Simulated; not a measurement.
Entries from a set of simulations; values are calculated unless marked as measured.

```json
{"subject": "TiSb3, from a guessed structure to a relaxed one", "lattice_ang": [[0.0, 3.5894, 3.5894], [3.5894, 0.0, 3.5894], [3.5894, 3.5894, 0.0]], "atoms": [["Sb", 0.5, 0.5, 0.5], ["Sb", 0.75, 0.75, 0.75], ["Sb", 0.25, 0.25, 0.25], ["Ti", 1.0, 1.0, 0.0]], "method": "DFT, PBEsol, plane-wave PAW, default files, scalar-relativistic, no spin, cell and ions relaxed at zero pressure", "program": "unnamed code", "settings": "cutoff 420 eV, 6×6×6 k-mesh, Fermi-Dirac occupations, smearing width 0.05 eV", "cost": "1 run, 6.4 s in all on 4 threads of Intel Xeon Platinum 8375C at 2.90GHz (Ice Lake), shared host (the runs of this entry)", "notes": "Spin-orbit coupling is left out, which can matter for elements this heavy. The runs have no spin, and magnetism wasn’t tested.", "results": {"space_group_relaxed": "Fm-3m", "conventional_cell": "a = 7.179, b = 7.179, c = 7.179 Å; α = 90.0°, β = 90.0°, γ = 90.0°", "volume_per_atom": "23.12 Å³ (guess 25.84)"}}
```

[Logs are printed without paths, hosts, clocks, repeated set-up lines and the standing remarks that a program may print on its own settings, such as how far it seeks lower states.]

[Hosts, paths, dates, database ids (printed as entryN), source tags and the programs' standing remarks are cut or masked in the printed files.]
